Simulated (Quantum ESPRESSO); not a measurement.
**How volume moves the moments of CrTe**

Wanted: the trend of the moments of CrTe with volume.

Method: PBE; plane waves with GBRV 1.5 PBE potentials, no spin-orbit coupling, in Quantum ESPRESSO 7.5.

## (1) Set-up

The structure is hexagonal, space group P6_3/mmc (No. 194). Conventional cell: a = 3.990 Å, b = 3.990 Å, c = 6.220 Å, α = 90.00°, β = 90.00°, γ = 120.00°. Cr has 6 Te at 2.78 Å and 2 Cr at 3.11 Å nearest. Nearest to Te lie 6 Cr at 2.78 Å. Farther neighbours and most contacts between anions are not listed.

The lattice constants were typed from memory of published values and not checked against a source.

## (2) Volume 0.88, ferro ++

All lengths scale alike; the factor is that of the volume. Atoms keep their fractional places. Seeded atoms are those given a starting moment.

The input, pw.in:

```
&CONTROL
  calculation = 'scf'
  prefix = 'pwscf'
  outdir = './tmp'
  pseudo_dir = './pseudo'
  disk_io = 'nowf'
  tprnfor = .true.
  tstress = .true.
/
&SYSTEM
  ibrav = 0
  celldm(1) = 8
  nat = 4
  ntyp = 2
  ecutwfc = 40
  ecutrho = 280
  nbnd = 31
  occupations = 'smearing'
  smearing = 'fd'
  degauss = 0.00367493
  nspin = 2
  starting_magnetization(1) = 0.2143
  starting_magnetization(2) = 0
/
&ELECTRONS
  conv_thr = 8d-09
  electron_maxstep = 150
  mixing_beta = 0.3
/
ATOMIC_SPECIES
Cr     51.9961 cr_pbe_v1.5.uspp.F.UPF
Te    127.6000 te_pbe_v1.uspp.F.UPF
CELL_PARAMETERS alat
   0.9031835099757    0.0000000000000    0.0000000000000
  -0.4515917549878    0.7821797821777    0.0000000000000
   0.0000000000000    0.0000000000000    1.4079702837209
ATOMIC_POSITIONS crystal
Cr      0.0000000000    0.0000000000    0.0000000000
Cr      0.0000000000    0.0000000000    0.5000000000
Te      0.3333333300    0.6666666700    0.2500000000
Te      0.6666666700    0.3333333300    0.7500000000
K_POINTS automatic
10 10 6 0 0 0
```

On the command line:

```sh
$ OMP_NUM_THREADS=1 mpirun -n 4 pw.x -nk 4 -in pw.in > pw.out
```

The program printed:

```text
Program PWSCF v.7.5 starts

     Message from routine setup:
     using ibrav=0 with symmetry is DISCOURAGED, use correct ibrav instead

     K-points division:     npool     =       4
     Subspace diagonalization in iterative solution of the eigenvalue problem:

     bravais-lattice index     =            0
     lattice parameter (alat)  =       8.0000  a.u.
     unit-cell volume          =     509.2676 (a.u.)^3
     number of atoms/cell      =            4
     number of atomic types    =            2
     number of electrons       =        40.00
     number of Kohn-Sham states=           31
     kinetic-energy cutoff     =      40.0000  Ry
     charge density cutoff     =     280.0000  Ry
     scf convergence threshold =      8.0E-09
     mixing beta               =       0.3000
     number of iterations used =            8  plain     mixing
     Exchange-correlation= SLA  PW   PBE  PBE
                           (   1   4   3   4   0   0   0)

     celldm(1)=   8.000000  celldm(2)=   0.000000  celldm(3)=   0.000000
     celldm(4)=   0.000000  celldm(5)=   0.000000  celldm(6)=   0.000000

     crystal axes: (cart. coord. in units of alat)
               a(1) = (   0.903184   0.000000   0.000000 )
               a(2) = (  -0.451592   0.782180   0.000000 )
               a(3) = (   0.000000   0.000000   1.407970 )

     reciprocal axes: (cart. coord. in units 2 pi/alat)
               b(1) = (  1.107195  0.639239 -0.000000 )
               b(2) = (  0.000000  1.278478  0.000000 )
               b(3) = (  0.000000 -0.000000  0.710242 )

     PseudoPot. # 1 for Cr read from file:
     cr_pbe_v1.5.uspp.F.UPF
     Pseudo is Ultrasoft + core correction, Zval = 14.0

     PseudoPot. # 2 for Te read from file:
     te_pbe_v1.uspp.F.UPF
     Pseudo is Ultrasoft + core correction, Zval =  6.0

     atomic species   valence    mass     pseudopotential
     Cr               14.00    51.99610     Cr( 1.00)
     Te                6.00   127.60000     Te( 1.00)

     Starting magnetic structure
     atomic species   magnetization
     Cr              0.214
     Te              0.000

     24 Sym. Ops., with inversion, found (12 have fractional translation)

   Cartesian axes

     site n.     atom                  positions (alat units)
         1        Cr     tau(   1) = (   0.0000000   0.0000000   0.0000000  )
         2        Cr     tau(   2) = (   0.0000000   0.0000000   0.7039851  )
         3        Te     tau(   3) = (  -0.0000000   0.5214532   0.3519926  )
         4        Te     tau(   4) = (   0.4515918   0.2607266   1.0559777  )

     number of k points=    56  Fermi-Dirac smearing, width (Ry)=  0.0037
                       cart. coord. in units 2pi/alat
        k(    1) = (   0.0000000   0.0000000   0.0000000), wk =   0.0016667
        k(    2) = (   0.0000000   0.0000000   0.1183737), wk =   0.0033333
        k(    3) = (   0.0000000   0.0000000   0.2367474), wk =   0.0033333
        k(    4) = (   0.0000000   0.0000000  -0.3551211), wk =   0.0016667
        k(    5) = (   0.0000000   0.1278478   0.0000000), wk =   0.0100000
        [... 51 further k-points ...]

     Dense  grid:    40217 G-vectors     FFT dimensions: (  40,  40,  60)

     Smooth grid:    17415 G-vectors     FFT dimensions: (  30,  30,  48)

     Check: negative core charge=   -0.000002
     Generating pointlists ...
     new r_m :   0.2595 (alat units)  2.0761 (a.u.) for type    1
     new r_m :   0.2595 (alat units)  2.0761 (a.u.) for type    2

     Initial potential from superposition of free atoms

     starting charge      37.9995, renormalised to      40.0000

     negative rho (up, down):  2.169E-03 1.397E-03
     Starting wfcs are   28 randomized atomic wfcs +    3 random wfcs

     Self-consistent Calculation

     iteration #  1     ecut=    40.00 Ry     beta= 0.30
     Davidson diagonalization with overlap
     ethr =  1.00E-02,  avg # of iterations =  5.5

     negative rho (up, down):  1.866E-03 2.105E-03

     total energy              =    -403.37504064 Ry
     estimated scf accuracy    <       2.18273957 Ry

     total magnetization       =     4.52 Bohr mag/cell
     absolute magnetization    =     4.66 Bohr mag/cell

     iteration #  2     ecut=    40.00 Ry     beta= 0.30
     Davidson diagonalization with overlap
     ethr =  5.46E-03,  avg # of iterations =  2.6

     negative rho (up, down):  1.266E-03 2.303E-03

     total energy              =    -403.81968364 Ry
     estimated scf accuracy    <       0.81728468 Ry

     total magnetization       =     5.53 Bohr mag/cell
     absolute magnetization    =     6.00 Bohr mag/cell

     [... further iterations left out ...]

     iteration # 12     ecut=    40.00 Ry     beta= 0.30
     Davidson diagonalization with overlap
     ethr =  3.67E-10,  avg # of iterations =  2.5

     negative rho (up, down):  0.000E+00 4.931E-03

     total energy              =    -403.94736915 Ry
     estimated scf accuracy    <       0.00000001 Ry

     total magnetization       =     6.09 Bohr mag/cell
     absolute magnetization    =     6.48 Bohr mag/cell

     iteration # 13     ecut=    40.00 Ry     beta= 0.30
     Davidson diagonalization with overlap
     ethr =  2.81E-11,  avg # of iterations =  3.8

     negative rho (up, down):  0.000E+00 4.930E-03

     Magnetic moment per site  (integrated on atomic sphere of radius R)
     atom   1 (R=0.260)  charge= 12.5627  magn=  2.8468
     atom   2 (R=0.260)  charge= 12.5627  magn=  2.8468
     atom   3 (R=0.260)  charge=  3.1591  magn= -0.0615
     atom   4 (R=0.260)  charge=  3.1591  magn= -0.0615

     End of self-consistent calculation

     Number of k-points >= 100: set verbosity='high' to print the bands.

     the Fermi energy is    13.1340 ev

!    total energy              =    -403.94736919 Ry
     estimated scf accuracy    <          5.2E-09 Ry
     smearing contrib. (-TS)   =      -0.00163705 Ry
     internal energy E=F+TS    =    -403.94573214 Ry

     The total energy is F=E-TS. E is the sum of the following terms:
     one-electron contribution =    -205.97806190 Ry
     hartree contribution      =     121.18303022 Ry
     xc contribution           =     -74.56938631 Ry
     ewald contribution        =    -244.58131415 Ry

     total magnetization       =     6.09 Bohr mag/cell
     absolute magnetization    =     6.48 Bohr mag/cell

     convergence has been achieved in  13 iterations

     negative rho (up, down):  0.000E+00 4.930E-03

     Forces acting on atoms (cartesian axes, Ry/au):

     atom    1 type  1   force =     0.00000000    0.00000000    0.00000000
     atom    2 type  1   force =     0.00000000   -0.00000000    0.00000000
     atom    3 type  2   force =     0.00000000    0.00000000    0.00000000
     atom    4 type  2   force =     0.00000000   -0.00000000    0.00000000

     Total force =     0.000000     Total SCF correction =     0.000000

     Computing stress (Cartesian axis) and pressure

     negative rho (up, down):  0.000E+00 4.930E-03
          total   stress  (Ry/bohr**3)                   (kbar)     P=      137.47
   0.00102374  -0.00000000   0.00000000          150.60       -0.00        0.00
  -0.00000000   0.00102374   0.00000000           -0.00      150.60        0.00
   0.00000000   0.00000000   0.00075592            0.00        0.00      111.20

=------------------------------------------------------------------------------=
   JOB DONE.
=------------------------------------------------------------------------------=
```

Elapsed: 34 s, on 4 MPI ranks of Intel Xeon at 2.60GHz (Ice Lake), shared host; peak memory 0.55 GiB.

Spin moment in the atom's sphere by atom:

```csv
atom,spin moment in the atom's sphere (μB)
Cr1,2.85
Cr2,2.85
Te3,-0.06
Te4,-0.06
```

Read from the output:

| Property | Result |
| --- | --- |
| smearing term TS | 0.02227 eV |
| pressure | 13.75 GPa |
| magnetization | 6.093 μB |
| absolute magnetization | 6.482 μB |
| final state | ferromagnetic |

## (3) Volume 0.88, antiferro +-

pw.in: that of step 2 with these lines changed.

```diff
@@ -13,6 +13,6 @@
   nat = 4
-  ntyp = 2
+  ntyp = 3
   ecutwfc = 40
   ecutrho = 280
-  nbnd = 31
+  nbnd = 28
   occupations = 'smearing'
@@ -22,3 +22,4 @@
   starting_magnetization(1) = 0.2143
-  starting_magnetization(2) = 0
+  starting_magnetization(2) = -0.2143
+  starting_magnetization(3) = 0
 /
@@ -30,3 +31,4 @@
 ATOMIC_SPECIES
-Cr     51.9961 cr_pbe_v1.5.uspp.F.UPF
+Cr1    51.9961 cr_pbe_v1.5.uspp.F.UPF
+Cr2    51.9961 cr_pbe_v1.5.uspp.F.UPF
 Te    127.6000 te_pbe_v1.uspp.F.UPF
@@ -37,4 +39,4 @@
 ATOMIC_POSITIONS crystal
-Cr      0.0000000000    0.0000000000    0.0000000000
-Cr      0.0000000000    0.0000000000    0.5000000000
+Cr1     0.0000000000    0.0000000000    0.0000000000
+Cr2     0.0000000000    0.0000000000    0.5000000000
 Te      0.3333333300    0.6666666700    0.2500000000
```

The program printed:

```text
     [... lines left out ...]
Program PWSCF v.7.5 starts
     [... lines left out ...]
     number of atoms/cell      =            4
     [... lines left out ...]
     number of electrons       =        40.00
     number of Kohn-Sham states=           28
     kinetic-energy cutoff     =      40.0000  Ry
     charge density cutoff     =     280.0000  Ry
     scf convergence threshold =      8.0E-09
     [... lines left out ...]
     12 Sym. Ops., with inversion, found
     [... lines left out ...]
     number of k points=    72  Fermi-Dirac smearing, width (Ry)=  0.0037
     [... lines left out ...]
     iteration # 14     ecut=    40.00 Ry     beta= 0.30
     [... lines left out ...]
     Magnetic moment per site  (integrated on atomic sphere of radius R)
     atom   1 (R=0.260)  charge= 12.5599  magn=  2.7437
     atom   2 (R=0.260)  charge= 12.5599  magn= -2.7437
     atom   3 (R=0.260)  charge=  3.1561  magn= -0.0000
     atom   4 (R=0.260)  charge=  3.1561  magn= -0.0000
     [... lines left out ...]
     the Fermi energy is    12.9356 ev
!    total energy              =    -403.94776144 Ry
     estimated scf accuracy    <          1.0E-09 Ry
     smearing contrib. (-TS)   =      -0.00249863 Ry
     [... lines left out ...]
     total magnetization       =    -0.00 Bohr mag/cell
     absolute magnetization    =     6.18 Bohr mag/cell
     convergence has been achieved in  14 iterations
     [... lines left out ...]
     Total force =     0.000002     Total SCF correction =     0.000016
     [... lines left out ...]
          total   stress  (Ry/bohr**3)                   (kbar)     P=      124.94
     [... lines left out ...]
```

The job ended after 42 s (4 MPI ranks; peak memory 0.58 GiB).

Spin moment in the atom's sphere by atom:

```csv
atom,spin moment in the atom's sphere (μB)
Cr1,2.74
Cr2,-2.74
Te3,0.00
Te4,0.00
```

This step gave:

```yaml
smearing_term_ts: 0.03400 eV
pressure: 12.49 GPa
magnetization: 0 μB
absolute_magnetization: 6.175 μB
final_state: antiferromagnetic
```

## (4) Volume 0.88, no spin polarisation

pw.in: that of step 3 with these lines changed.

```diff
@@ -13,3 +13,3 @@
   nat = 4
-  ntyp = 3
+  ntyp = 2
   ecutwfc = 40
@@ -20,6 +20,2 @@
   degauss = 0.00367493
-  nspin = 2
-  starting_magnetization(1) = 0.2143
-  starting_magnetization(2) = -0.2143
-  starting_magnetization(3) = 0
 /
@@ -31,4 +27,3 @@
 ATOMIC_SPECIES
-Cr1    51.9961 cr_pbe_v1.5.uspp.F.UPF
-Cr2    51.9961 cr_pbe_v1.5.uspp.F.UPF
+Cr     51.9961 cr_pbe_v1.5.uspp.F.UPF
 Te    127.6000 te_pbe_v1.uspp.F.UPF
@@ -39,4 +34,4 @@
 ATOMIC_POSITIONS crystal
-Cr1     0.0000000000    0.0000000000    0.0000000000
-Cr2     0.0000000000    0.0000000000    0.5000000000
+Cr      0.0000000000    0.0000000000    0.0000000000
+Cr      0.0000000000    0.0000000000    0.5000000000
 Te      0.3333333300    0.6666666700    0.2500000000
```

The program printed:

```text
     [... lines left out ...]
Program PWSCF v.7.5 starts
     [... lines left out ...]
     number of atoms/cell      =            4
     [... lines left out ...]
     number of electrons       =        40.00
     number of Kohn-Sham states=           28
     kinetic-energy cutoff     =      40.0000  Ry
     charge density cutoff     =     280.0000  Ry
     scf convergence threshold =      8.0E-09
     [... lines left out ...]
     24 Sym. Ops., with inversion, found (12 have fractional translation)
     [... lines left out ...]
     number of k points=    56  Fermi-Dirac smearing, width (Ry)=  0.0037
     [... lines left out ...]
     iteration # 12     ecut=    40.00 Ry     beta= 0.30
     [... lines left out ...]
     the Fermi energy is    12.7715 ev
!    total energy              =    -403.85418443 Ry
     estimated scf accuracy    <          2.3E-09 Ry
     smearing contrib. (-TS)   =      -0.00659918 Ry
     [... lines left out ...]
     convergence has been achieved in  12 iterations
     [... lines left out ...]
     Total force =     0.000000     Total SCF correction =     0.000000
     [... lines left out ...]
          total   stress  (Ry/bohr**3)                   (kbar)     P=       12.44
     [... lines left out ...]
```

Elapsed: 17 s, on 4 MPI ranks; peak memory 0.44 GiB.

Read from the output:

```yaml
smearing_term_ts: 0.08979 eV
pressure: 1.244 GPa
final_state: non-magnetic (no spin polarisation)
```

## (5) Volume 1.12, ferro ++

pw.in: that of step 4 with these lines changed.

```diff
@@ -16,3 +16,3 @@
   ecutrho = 280
-  nbnd = 28
+  nbnd = 31
   occupations = 'smearing'
@@ -20,2 +20,5 @@
   degauss = 0.00367493
+  nspin = 2
+  starting_magnetization(1) = 0.2143
+  starting_magnetization(2) = 0
 /
@@ -30,5 +33,5 @@
 CELL_PARAMETERS alat
-   0.9031835099757    0.0000000000000    0.0000000000000
-  -0.4515917549878    0.7821797821777    0.0000000000000
-   0.0000000000000    0.0000000000000    1.4079702837209
+   0.9787860776849    0.0000000000000    0.0000000000000
+  -0.4893930388425    0.8476535195640    0.0000000000000
+   0.0000000000000    0.0000000000000    1.5258269180936
 ATOMIC_POSITIONS crystal
```

The program printed:

```text
     [... lines left out ...]
Program PWSCF v.7.5 starts
     [... lines left out ...]
     number of atoms/cell      =            4
     [... lines left out ...]
     number of electrons       =        40.00
     number of Kohn-Sham states=           31
     kinetic-energy cutoff     =      40.0000  Ry
     charge density cutoff     =     280.0000  Ry
     scf convergence threshold =      8.0E-09
     [... lines left out ...]
     24 Sym. Ops., with inversion, found (12 have fractional translation)
     [... lines left out ...]
     number of k points=    56  Fermi-Dirac smearing, width (Ry)=  0.0037
     [... lines left out ...]
     iteration # 13     ecut=    40.00 Ry     beta= 0.30
     [... lines left out ...]
     Magnetic moment per site  (integrated on atomic sphere of radius R)
     atom   1 (R=0.281)  charge= 12.6659  magn=  3.7341
     atom   2 (R=0.281)  charge= 12.6659  magn=  3.7341
     atom   3 (R=0.281)  charge=  3.6686  magn= -0.1159
     atom   4 (R=0.281)  charge=  3.6686  magn= -0.1159
     [... lines left out ...]
     the Fermi energy is     9.4711 ev
!    total energy              =    -403.99541700 Ry
     estimated scf accuracy    <          4.3E-10 Ry
     smearing contrib. (-TS)   =      -0.00112900 Ry
     [... lines left out ...]
     total magnetization       =     7.91 Bohr mag/cell
     absolute magnetization    =     8.48 Bohr mag/cell
     convergence has been achieved in  13 iterations
     [... lines left out ...]
     Total force =     0.000000     Total SCF correction =     0.000000
     [... lines left out ...]
          total   stress  (Ry/bohr**3)                   (kbar)     P=      -11.10
     [... lines left out ...]
```

The job ended after 41 s (4 MPI ranks; peak memory 0.66 GiB).

Numbers from this step:

```
smearing term TS       : 0.01536 eV
pressure               : -1.110 GPa
magnetization          : 7.913 μB
absolute magnetization : 8.481 μB
final state            : ferromagnetic
largest moment         : 3.734 μB
```

## (6) All points

The runs not shown differ from these in the moved quantity alone.

States, by row:

```csv
volume,ferro ++,antiferro +-,no spin polarisation
0.88,ferromagnetic,antiferromagnetic,non-magnetic
0.91,ferromagnetic,antiferromagnetic,non-magnetic
0.94,ferromagnetic,antiferromagnetic,non-magnetic
0.97,ferromagnetic,antiferromagnetic,non-magnetic
1,ferromagnetic,antiferromagnetic,non-magnetic
1.03,ferromagnetic,antiferromagnetic,non-magnetic
1.06,ferromagnetic,antiferromagnetic,non-magnetic
1.09,ferromagnetic,antiferromagnetic,non-magnetic
1.12,ferromagnetic,antiferromagnetic,non-magnetic
```

The largest site moment by volume:

```csv
volume (factor),ferro ++ (μB),antiferro +- (μB)
0.8800,2.85,2.74
0.9100,2.99,2.87
0.9400,3.14,3.00
0.9700,3.27,3.12
1.0000,3.39,3.21
1.0300,3.50,3.30
1.0600,3.60,3.37
1.0900,3.68,3.44
1.1200,3.73,3.51
```

Table of energy less that of the parallel start by volume; values in meV a seeded atom:

```csv
volume (factor),antiferro +-,no spin polarisation
0.8800,-2.67,634
0.9100,8.56,736
0.9400,21.0,842
0.9700,36.4,953
1.0000,53.0,1065
1.0300,71.2,1178
1.0600,91.4,1292
1.0900,113,1405
1.1200,134,1515
```

The energy over the lowest by volume; values in meV an atom:

```csv
volume (factor),ferro ++,antiferro +-,no spin polarisation
0.8800,165,164,482
0.9100,116,120,484
0.9400,78.2,88.8,499
0.9700,49.0,67.2,525
1.0000,27.6,54.1,560
1.0300,13.0,48.6,602
1.0600,4.05,49.7,650
1.0900,0,56.6,703
1.1200,1.50,68.4,759
```

## (7) What came out

- moment, parallel start: 2.85 to 3.73 μB
- states met from these starts: antiferromagnetic and ferromagnetic

The moment of the parallel start goes from 2.85 μB at 0.88 to 3.73 μB at 1.12. The net moment of the cell goes from 6.09 to 7.91 μB. The radius of the spheres follows the nearest distance, so part of the change of the site moments is the spheres'. The largest moment of the start antiferro +- lies between 2.74 and 3.51 μB. The start antiferro +- crosses the parallel one in energy within the series: it lies lower at 0.88.

[Logs and program files are shortened in this print: banners, set-up blocks, solver, clock and traceback lines can be left out without a mark of their own.]

[Logs are printed without paths, hosts, clocks, repeated set-up lines and the standing remarks that a program may print on its own settings, such as how far it seeks lower states.]

[Hosts, paths, dates, database ids (printed as entryN), source tags and the programs' standing remarks are cut or masked in the printed files.]

[Where a cell is said to come from a database of computed structures, the database is the Materials Project.]
